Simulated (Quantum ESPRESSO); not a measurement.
# CH3 on Mg(0001), ontop start, 2x2 cell: work function, bands and core levels, part 4 of 9

What would XPS and UPS show for CH3 on Mg(0001), ontop start, 2x2 cell?

Quantum ESPRESSO 7.5; DFT, PBE, plane waves, ultrasoft GBRV pseudopotentials, scalar-relativistic.

So far, work function, upper face (eV): step 3 (the clean face: planar potential) 3.76.

## (6) Self-consistent run

First the self-consistent run; potential, DOS and bands follow from it in later steps.

File scf.in:

```
&control
  calculation = 'scf'
  prefix = 'pes'
  outdir = './tmp'
  pseudo_dir = './pp'
  tprnfor = .true.
  tefield = .true.
  dipfield = .true.
/
&system
  ibrav = 0
  nat = 20
  ntyp = 3
  ecutwfc = 40.0
  ecutrho = 200.0
  occupations = 'smearing'
  nbnd = 109
  smearing = 'fd'
  degauss = 0.00367
  edir = 3
  emaxpos = 0.98
  eopreg = 0.04
  eamp = 0.0
/
&electrons
  conv_thr = 1.2e-07
  mixing_beta = 0.3
  electron_maxstep = 120
  mixing_mode = 'local-TF'
/
ATOMIC_SPECIES
H 1.0080 h_pbe_v1.4.uspp.F.UPF
C 12.0110 c_pbe_v1.2.uspp.F.UPF
Mg 24.3050 mg_pbe_v1.4.uspp.F.UPF
CELL_PARAMETERS angstrom
 6.380000140 0.000000000 0.000000000
 3.190000070 5.525239620 0.000000000
 0.000000000 0.000000000 25.195003360
ATOMIC_POSITIONS crystal
H 0.164694000 0.000011450 0.704343590
H 0.839288470 0.162360860 0.704508930
H 0.001791010 0.837608490 0.704512880
C 0.001897150 0.000019380 0.689775910
Mg -0.000101050 0.000006040 0.602975320
Mg 0.500954100 -0.001895690 0.606010250
Mg -0.001956440 0.500964350 0.605999050
Mg 0.500907290 0.500931540 0.605999140
Mg 0.833564510 0.332797240 0.503382550
Mg 0.333316340 0.333331370 0.503072880
Mg 0.833640490 0.833570610 0.503379390
Mg 0.332810620 0.833629590 0.503387020
Mg 0.000000000 0.000000000 0.400674740
Mg 0.500000000 0.000000000 0.400674740
Mg 0.000000000 0.500000000 0.400674740
Mg 0.500000000 0.500000000 0.400674740
Mg 0.833333330 0.333333330 0.297678110
Mg 0.333333330 0.333333330 0.297678110
Mg 0.833333330 0.833333330 0.297678110
Mg 0.333333330 0.833333330 0.297678110
K_POINTS automatic
6 6 1 0 0 0
```

Started as:

```
> OMP_NUM_THREADS=1 mpirun -n 4 pw.x -nk 4 -in scf.in > scf.out
```

Output:

```text
[banner, memory and clock lines left out]
Program PWSCF v.7.5 starts

          URL

     Presently no symmetry can be used with electric field

     G-vector sticks info

     bravais-lattice index     =            0
     lattice parameter (alat)  =      12.0565  a.u.
     unit-cell volume          =    5993.5320 (a.u.)^3
     number of atoms/cell      =           20
     number of atomic types    =            3
     number of electrons       =       167.00
     number of Kohn-Sham states=          109
     kinetic-energy cutoff     =      40.0000  Ry
     charge density cutoff     =     200.0000  Ry
     scf convergence threshold =      1.2E-07
     mixing beta               =       0.3000
     number of iterations used =            8  local-TF  mixing
     Exchange-correlation=  SLA  PW   PBX  PBC
                           (   1   4   3   4   0   0   0)

     celldm(1)=  12.056453  celldm(2)=   0.000000  celldm(3)=   0.000000
     celldm(4)=   0.000000  celldm(5)=   0.000000  celldm(6)=   0.000000

     crystal axes: (cart. coord. in units of alat)
               a(1) = (   1.000000   0.000000   0.000000 )
               a(2) = (   0.500000   0.866025   0.000000 )
               a(3) = (   0.000000   0.000000   3.949060 )

     reciprocal axes: (cart. coord. in units 2 pi/alat)
               b(1) = (  1.000000 -0.577351  0.000000 )
               b(2) = (  0.000000  1.154701  0.000000 )
               b(3) = (  0.000000  0.000000  0.253225 )

     PseudoPot. # 1 for H  read from file:
     ./pp/h_pbe_v1.4.uspp.F.UPF
     Pseudo is Ultrasoft, Zval =  1.0
     Generated by new atomic code, or converted to UPF format
     Using radial grid of  615 points,  2 beta functions with:
                l(1) =   0
                l(2) =   0
     Q(r) pseudized with  8 coefficients,  rinner =    0.700

     PseudoPot. # 2 for C  read from file:
     ./pp/c_pbe_v1.2.uspp.F.UPF
     Pseudo is Ultrasoft + core correction, Zval =  4.0
     Generated by new atomic code, or converted to UPF format
     Using radial grid of  721 points,  4 beta functions with:
                l(1) =   0
                l(2) =   0
                l(3) =   1
                l(4) =   1
     Q(r) pseudized with  8 coefficients,  rinner =    1.100   1.100   1.100

     PseudoPot. # 3 for Mg read from file:
     ./pp/mg_pbe_v1.4.uspp.F.UPF
     Pseudo is Ultrasoft, Zval = 10.0
     Generated by new atomic code, or converted to UPF format
     Using radial grid of  821 points,  7 beta functions with:
                l(1) =   0
                l(2) =   0
                l(3) =   0
                l(4) =   1
                l(5) =   1
                l(6) =   2
                l(7) =   2
     Q(r) pseudized with  8 coefficients,  rinner =    1.200   1.200   1.200
                                                       1.200   1.200

     atomic species   valence    mass     pseudopotential
     H                 1.00     1.00800     H ( 1.00)
     C                 4.00    12.01100     C ( 1.00)
     Mg               10.00    24.30500     Mg( 1.00)

     No symmetry found

   Cartesian axes

     site n.     atom                  positions (alat units)
         1        H      tau(   1) = (   0.1646997   0.0000099   2.7814951  )
         2        H      tau(   2) = (   0.9204689   0.1406086   2.7821480  )
         3        H      tau(   3) = (   0.4205953   0.7253899   2.7821636  )
         4        C      tau(   4) = (   0.0019068   0.0000168   2.7239665  )
         5        Mg     tau(   5) = (  -0.0000980   0.0000052   2.3811857  )
         6        Mg     tau(   6) = (   0.5000063  -0.0016417   2.3931708  )
         7        Mg     tau(   7) = (   0.2485257   0.4338477   2.3931266  )
         8        Mg     tau(   8) = (   0.7513731   0.4338192   2.3931270  )
         9        Mg     tau(   9) = (   0.9999631   0.2882107   1.9878879  )
        10        Mg     tau(  10) = (   0.4999820   0.2886733   1.9866650  )
        11        Mg     tau(  11) = (   1.2504258   0.7218930   1.9878754  )
        12        Mg     tau(  12) = (   0.7496254   0.7219441   1.9879055  )
        13        Mg     tau(  13) = (   0.0000000   0.0000000   1.5822886  )
        14        Mg     tau(  14) = (   0.5000000   0.0000000   1.5822886  )
        15        Mg     tau(  15) = (   0.2500000   0.4330125   1.5822886  )
        16        Mg     tau(  16) = (   0.7500000   0.4330125   1.5822886  )
        17        Mg     tau(  17) = (   1.0000000   0.2886750   1.1755487  )
        18        Mg     tau(  18) = (   0.5000000   0.2886750   1.1755487  )
        19        Mg     tau(  19) = (   1.2500000   0.7216875   1.1755487  )
        20        Mg     tau(  20) = (   0.7500000   0.7216875   1.1755487  )

     number of k points=    20  Fermi-Dirac smearing, width (Ry)=  0.0037
                       cart. coord. in units 2pi/alat
        k(    1) = (   0.0000000   0.0000000   0.0000000), wk =   0.0555556
        k(    2) = (   0.0000000   0.1924502   0.0000000), wk =   0.1111111
        k(    3) = (   0.0000000   0.3849004   0.0000000), wk =   0.1111111
        k(    4) = (   0.0000000  -0.5773505   0.0000000), wk =   0.0555556
        k(    5) = (   0.1666667  -0.0962251   0.0000000), wk =   0.1111111
        k(    6) = (   0.1666667   0.0962251   0.0000000), wk =   0.1111111
        k(    7) = (   0.1666667   0.2886753   0.0000000), wk =   0.1111111
        k(    8) = (   0.1666667  -0.6735756   0.0000000), wk =   0.1111111
        k(    9) = (   0.1666667  -0.4811254   0.0000000), wk =   0.1111111
        k(   10) = (   0.1666667  -0.2886753   0.0000000), wk =   0.1111111
        k(   11) = (   0.3333333  -0.1924502   0.0000000), wk =   0.1111111
        k(   12) = (   0.3333333   0.0000000   0.0000000), wk =   0.1111111
        k(   13) = (   0.3333333   0.1924502   0.0000000), wk =   0.1111111
        k(   14) = (   0.3333333  -0.7698007   0.0000000), wk =   0.1111111
        k(   15) = (   0.3333333  -0.5773505   0.0000000), wk =   0.1111111
        k(   16) = (   0.3333333  -0.3849004   0.0000000), wk =   0.1111111
        k(   17) = (  -0.5000000   0.2886753   0.0000000), wk =   0.0555556
        k(   18) = (  -0.5000000   0.4811254   0.0000000), wk =   0.1111111
        k(   19) = (  -0.5000000   0.6735756   0.0000000), wk =   0.1111111
        k(   20) = (  -0.5000000  -0.2886753   0.0000000), wk =   0.0555556

     Dense  grid:   286103 G-vectors     FFT dimensions: (  60,  60, 216)

     Smooth grid:   204929 G-vectors     FFT dimensions: (  50,  50, 192)

     Initial potential from superposition of free atoms

[...]
negative rho (up, down):  2.265E-04 0.000E+00

     Adding external electric field

     Computed dipole along edir(3) :
        Dipole               -0.1816 Ry au,         -0.4617 Debye
        Dipole field         -0.0004 Ry au,

        Potential amp.        0.0348 Ry
        Total length         45.7072 bohr

     total energy              =   -2019.98198483 Ry
     estimated scf accuracy    <       0.00000202 Ry

     iteration # 16     ecut=    40.00 Ry     beta= 0.30
     Davidson diagonalization with overlap
     ethr =  8.36E-10,  avg # of iterations =  3.0

     negative rho (up, down):  3.026E-04 0.000E+00

     Adding external electric field

     Computed dipole along edir(3) :
        Dipole               -0.1834 Ry au,         -0.4662 Debye
        Dipole field         -0.0004 Ry au,

        Potential amp.        0.0352 Ry
        Total length         45.7072 bohr

     End of self-consistent calculation

          k = 0.0000 0.0000 0.0000 ( 25583 PWs)   bands (ev):

   -76.1756 -76.1743 -76.1741 -76.1352 -76.0990 -76.0977 -76.0972 -75.9041
   -75.8490 -75.8476 -75.8474 -75.8032 -75.8019 -75.8015 -75.7945 -75.3932
   -42.9669 -42.9648 -42.9646 -42.9470 -42.9468 -42.9380 -42.9335 -42.9269
   -42.9136 -42.9134 -42.8945 -42.8944 -42.8880 -42.8860 -42.8854 -42.8697
   -42.8587 -42.8585 -42.8503 -42.8474 -42.8472 -42.6839 -42.6713 -42.6713
   -42.6287 -42.6257 -42.6254 -42.6253 -42.6224 -42.6223 -42.6102 -42.6056
   -42.6055 -42.5855 -42.5777 -42.5765 -42.5763 -42.5745 -42.5741 -42.5668
   -42.5641 -42.5641 -42.5628 -42.5614 -42.5612 -42.1994 -42.1994 -42.1004
   -11.9757  -6.5572  -5.7637  -5.1761  -5.1625  -4.4456  -2.7251  -1.8821
    -1.7699  -1.7695  -1.7689  -1.7413  -1.7409  -1.4725  -1.0721  -1.0455
    -1.0449  -0.9678  -0.9651  -0.9640  -0.5468   0.3430   0.3577   0.3594
     0.4698   0.4710   0.8874   1.4344   2.0201   2.0574   2.0601   2.2932
     2.2958   2.8184   3.0320   3.5484   3.5500   3.7379   3.8892   4.0264
     4.0276   4.0385   4.7502   5.4071   5.5942

          k = 0.0000 0.1925 0.0000 ( 25609 PWs)   bands (ev):

   -76.1755 -76.1743 -76.1741 -76.1352 -76.0989 -76.0977 -76.0972 -75.9041
   -75.8489 -75.8476 -75.8475 -75.8032 -75.8019 -75.8016 -75.7945 -75.3932
   -42.9668 -42.9649 -42.9646 -42.9467 -42.9463 -42.9384 -42.9323 -42.9269
[...]
4.5665   4.6822   4.8179   5.0496   5.2788

          k = 0.0000 0.3849 0.0000 ( 25619 PWs)   bands (ev):

[...]
4.2882   4.3868   4.5509   4.8388   5.0990

          k = 0.0000-0.5774 0.0000 ( 25634 PWs)   bands (ev):

[...]
4.2326   4.3416   4.7581   4.7970   4.8209

          k = 0.1667-0.0962 0.0000 ( 25609 PWs)   bands (ev):

[...]
4.5662   4.6825   4.8173   5.0490   5.2783

          k = 0.1667 0.0962 0.0000 ( 25609 PWs)   bands (ev):

[...]
4.5659   4.6830   4.8182   5.0499   5.2777

          k = 0.1667 0.2887 0.0000 ( 25568 PWs)   bands (ev):

[...]
4.3496   4.4428   4.5824   4.6203   5.0211

          k = 0.1667-0.6736 0.0000 ( 25619 PWs)   bands (ev):

[...]
4.4288   4.6273   4.7413   4.8691   5.0159

          k = 0.1667-0.4811 0.0000 ( 25619 PWs)   bands (ev):

[...]
4.4236   4.6265   4.7444   4.8651   5.0158

          k = 0.1667-0.2887 0.0000 ( 25568 PWs)   bands (ev):

[...]
4.3497   4.4428   4.5822   4.6199   5.0229

          k = 0.3333-0.1925 0.0000 ( 25619 PWs)   bands (ev):

[...]
4.2884   4.3867   4.5511   4.8393   5.0989

          k = 0.3333 0.0000 0.0000 ( 25568 PWs)   bands (ev):

[...]
4.3494   4.4428   4.5822   4.6198   5.0219

          k = 0.3333 0.1925 0.0000 ( 25619 PWs)   bands (ev):

[...]
4.2887   4.3867   4.5509   4.8377   5.1000

          k = 0.3333-0.7698 0.0000 ( 25619 PWs)   bands (ev):

[...]
4.4219   4.6256   4.7441   4.8651   5.0157

          k = 0.3333-0.5774 0.0000 ( 25620 PWs)   bands (ev):

[...]
4.7533   4.7647   4.8121   4.9383   4.9452

          k = 0.3333-0.3849 0.0000 ( 25619 PWs)   bands (ev):

[...]
4.4298   4.6272   4.7416   4.8690   5.0156

          k =-0.5000 0.2887 0.0000 ( 25634 PWs)   bands (ev):

[...]
4.2329   4.3416   4.7592   4.7956   4.8221

          k =-0.5000 0.4811 0.0000 ( 25619 PWs)   bands (ev):

[...]
4.4236   4.6265   4.7448   4.8646   5.0153

          k =-0.5000 0.6736 0.0000 ( 25619 PWs)   bands (ev):

[...]
4.4279   4.6272   4.7409   4.8688   5.0163

          k =-0.5000-0.2887 0.0000 ( 25634 PWs)   bands (ev):

[...]
-42.6271 -42.6262 -42.6252 -42.6226 -42.6171 -42.6159 -42.6145 -42.6142
   -42.6062 -42.5807 -42.5771 -42.5756 -42.5742 -42.5734 -42.5723 -42.5717
   -42.5710 -42.5648 -42.5640 -42.5621 -42.5618 -42.1996 -42.1995 -42.1004
   -11.9696  -5.4282  -5.3317  -5.2036  -5.1877  -4.5553  -4.4841  -3.2905
    -3.1850  -2.9410  -2.9177  -2.2529  -2.1341  -1.8211  -1.3813  -1.0782
    -0.8318  -0.4628   0.3490   0.4945   0.7785   1.0613   1.6645   1.6706
     2.0736   2.1416   2.3297   2.3395   2.4319   2.4880   2.5292   2.6065
     2.7102   3.1409   3.8175   3.9080   4.0240   4.0738   4.0892   4.2266
     4.2327   4.3422   4.7574   4.7962   4.8207

     the Fermi energy is     0.1034 ev

!    total energy              =   -2019.98198499 Ry
     estimated scf accuracy    <       0.00000008 Ry
     smearing contrib. (-TS)   =      -0.00477648 Ry
     internal energy E=F+TS    =   -2019.97720850 Ry

     The total energy is F=E-TS. E is the sum of the following terms:
     one-electron contribution =   -8978.08948697 Ry
     hartree contribution      =    4423.54759255 Ry
     xc contribution           =    -275.50802714 Ry
     ewald contribution        =    2810.07264252 Ry
     electric field correction =       0.00007055 Ry

     convergence has been achieved in  16 iterations

     negative rho (up, down):  3.026E-04 0.000E+00

     Forces acting on atoms (cartesian axes, Ry/au):

     atom    1 type  1   force =     0.00018989    0.00026419    0.00464202
     atom    2 type  1   force =    -0.00025404    0.00105977    0.00462107
     atom    3 type  1   force =    -0.00003066   -0.00129299    0.00459429
     atom    4 type  2   force =     0.00023656   -0.00003006   -0.00592879
     atom    5 type  3   force =    -0.00000919   -0.00000583    0.00989272
     atom    6 type  3   force =    -0.00003168   -0.00027984   -0.00174013
     atom    7 type  3   force =    -0.00028319    0.00016616   -0.00171260
     atom    8 type  3   force =     0.00019687    0.00011872   -0.00172195
     atom    9 type  3   force =    -0.00002599    0.00026968   -0.00199365
     atom   10 type  3   force =    -0.00001523   -0.00000128   -0.00134669
     atom   11 type  3   force =    -0.00022173   -0.00014835   -0.00200875
     atom   12 type  3   force =     0.00024712   -0.00012027   -0.00196916
     atom   13 type  3   force =     0.00001580   -0.00000003    0.00290044
     atom   14 type  3   force =     0.00002420    0.00088901    0.00071158
     atom   15 type  3   force =     0.00074814   -0.00048254    0.00071666
     atom   16 type  3   force =    -0.00079157   -0.00040656    0.00071074
     atom   17 type  3   force =     0.00000611   -0.00221050   -0.00268821
     atom   18 type  3   force =    -0.00001456   -0.00000031   -0.00230112
     atom   19 type  3   force =     0.00192061    0.00109000   -0.00269759
     atom   20 type  3   force =    -0.00190745    0.00112101   -0.00268087

     Total force =     0.016646     Total SCF correction =     0.000611

     XML data file, charge density, pseudopotentials, collected wavefunctions

                                        0.00s GPU  (     510 calls)
```

Run time: 12 min. Hardware: 4 MPI ranks of Arm Neoverse V1, shared host; 50 min of CPU time.

Numbers from this step:

```yaml
free_energy: -27483.2550 eV
fermi_energy: 0.1034 eV
```

## (7) Planar potential and vacuum level

pp.x writes the bare plus Hartree potential and average.x takes its planar mean, whose flat part in the vacuum is the vacuum level.

File pp.in:

```
&inputpp
  prefix = 'pes'
  outdir = './tmp'
  filplot = 'v.dat'
  plot_num = 11
/
```

File average.in:

```
1
v.dat
1.0
400
3
3.779
```

Started as:

```
> OMP_NUM_THREADS=1 pp.x -in pp.in > pp.out
> OMP_NUM_THREADS=1 average.x < average.in > average.out
```

Output:

```text
[banner, memory and clock lines left out]
Program POST-PROC v.7.5 starts

          URL

     ./tmp/pes.save/

     IMPORTANT: XC functional enforced from input :
     Exchange-correlation= PBE
                           (   1   4   3   4   0   0   0)
     Any further DFT definition will be discarded
     Please, verify this is what you really want

     G-vector sticks info

     negative rho (up, down):  3.026E-04 0.000E+00

     Adding external electric field

     Computed dipole along edir(3) :
        Dipole               -0.1834 Ry au,         -0.4662 Debye
        Dipole field         -0.0004 Ry au,

        Potential amp.        0.0352 Ry
        Total length         45.7072 bohr

     Calling punch_plot, plot_num =  11

     Adding external electric field

     Computed dipole along edir(3) :
        Dipole               -0.1834 Ry au,         -0.4662 Debye
        Dipole field         -0.0004 Ry au,

        Potential amp.        0.0352 Ry
        Total length         45.7072 bohr

     Writing data to file  v.dat
     Message from routine chdens:
     namelist plot not found or invalid, exiting
```

Elapsed: 3.8 s, on 1 MPI rank.

Numbers from this step:

```yaml
work_function_upper_face: 4.250 eV
work_function_lower_face: 3.751 eV
```

The planar mean, electrostatic potential oscillates, so the rows of the table below give means over windows of 2.58 Å about each position, cut where the curve ends. Its maxima inside the range that stand out by 2 % of the span (Å: eV): 8.8: 0.897, 11.4: 0.905, 14.0: 0.837, 16.8: 2.18. Its minima: 7.5: -11.1, 10.1: -11.0, 12.7: -11.0, 15.2: -11.1, 17.5: 0.316.

From the Fermi level. The planar mean, electrostatic potential by z; means over each step:

| z (Å) | planar mean, electrostatic potential (eV) |
| --- | --- |
| 1.29 | 3.78 |
| 3.87 | 3.72 |
| 6.45 | -1.72 |
| 9.03 | -3.84 |
| 11.61 | -3.86 |
| 14.19 | -3.98 |
| 16.77 | -0.190 |
| 19.35 | 4.03 |
| 21.93 | 4.25 |
| 24.51 | 4.22 |

[end of part 4 of 9]

[Logs are printed without paths, hosts, clocks, repeated set-up lines and the standing remarks that a program may print on its own settings, such as how far it seeks lower states.]

[Hosts, paths, dates, database ids (printed as entryN), source tags and the programs' standing remarks are cut or masked in the printed files.]

[Maps of the electrostatic potential energy from the unnamed code leave out the sawtooth potential of an applied field or a dipole correction, so their vacuum need not be flat; work functions include it.]
